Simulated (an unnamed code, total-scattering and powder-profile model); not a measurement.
## Cell from a noisy scan: CuPb2SO2

Simulated profile: kinematic lines, pseudo-Voigt shape with a Gaussian part from the instrument and a Lorentzian part 0.9λ/(D cos θ) + 4ε tan θ from the sample; no absorption or asymmetry.

Set-up: Cu Kα1 X-rays, λ = 1.5406 Å; 5° to 85° in steps of 0.013°; instrument width H² = U tan²θ + V tan θ + W with U = 0.0292, V = -0.00187, W = 0.00496 deg²; strongest peak 30000 counts, Poisson noise, background 5 % of it at low angle. The phase is pure CuPb2SO2. The structure is made up (other elements in a known structure type) and was relaxed with DFT (PBE) in that symmetry; it need not be stable. Peaks picked from the smoothed scan:

| 2θ (°) | height | FWHM (°) |
| --- | --- | --- |
| 12.928 | 5.0 | 0.082 |
| 22.593 | 65.7 | 0.090 |
| 26.024 | 17.5 | 0.099 |
| 32.167 | 56.8 | 0.103 |
| 34.728 | 100.0 | 0.107 |
| 39.477 | 0.8 | 0.132 |
| 41.831 | 23.1 | 0.118 |
| 46.132 | 19.9 | 0.127 |
| 51.951 | 8.5 | 0.143 |
| 53.536 | 5.6 | 0.085 |
| 53.726 | 6.7 | 0.164 |
| 59.008 | 25.8 | 0.160 |
| 63.836 | 7.7 | 0.173 |
| 67.299 | 3.8 | 0.182 |
| 71.999 | 1.3 | 0.153 |
| 73.296 | 5.5 | 0.263 |
| 76.547 | 3.7 | 0.197 |
| 77.974 | 4.5 | 0.344 |
| 82.454 | 2.8 | 0.232 |

Picked widths are read at half the prominence, so those of peaks with close neighbours or at the end of the range are artefacts.

Q: What cell do the peaks give, and how far can it be trusted?

On tetragonal axes (1/d² = (h² + k²)/a² + l²/c²) the peaks free of neighbours at other d are 12.928° = 001, 22.593° = 100, 32.167° = 110, 34.728° = 102, 41.831° = 112, 46.132° = 200, 51.951° = 210, 63.836° = 114, 67.299° = 220, 76.547° = 310, 82.454° = 312. Least squares on the picked positions gives a = 3.9324 Å, c = 6.8423 Å, r.m.s. 0.0039° in 2θ. The other picked peaks are weak, overlap or lie at the end of the range, and are left out of the fit.

The simulation used a = 3.9324 Å, c = 6.8426 Å in P4/mmm, with microstrain 0.0005; 30 lines above 0.2 % of the strongest lie in the range and 19 maxima were picked. The fitted edges miss the true ones by up to 0.0002 Å.

In the true structure no condition holds for general hkl: the lattice is primitive. The space group sets no further condition on zones or rows. Absences alone leave P4, P-4, P4/m, P422, P4mm, P-42m, P-4m2 and P4/mmm; intensities must choose among them.

Cost of the run (unnamed code, cell relaxation, PBE, spin-polarised, CuPb2SO2, 6 atoms, k-mesh 7×7×4, cutoff 420 eV): 71 s of wall time on 4 threads of Arm Neoverse V2, shared host.

[A formula made up here can match a known compound.]
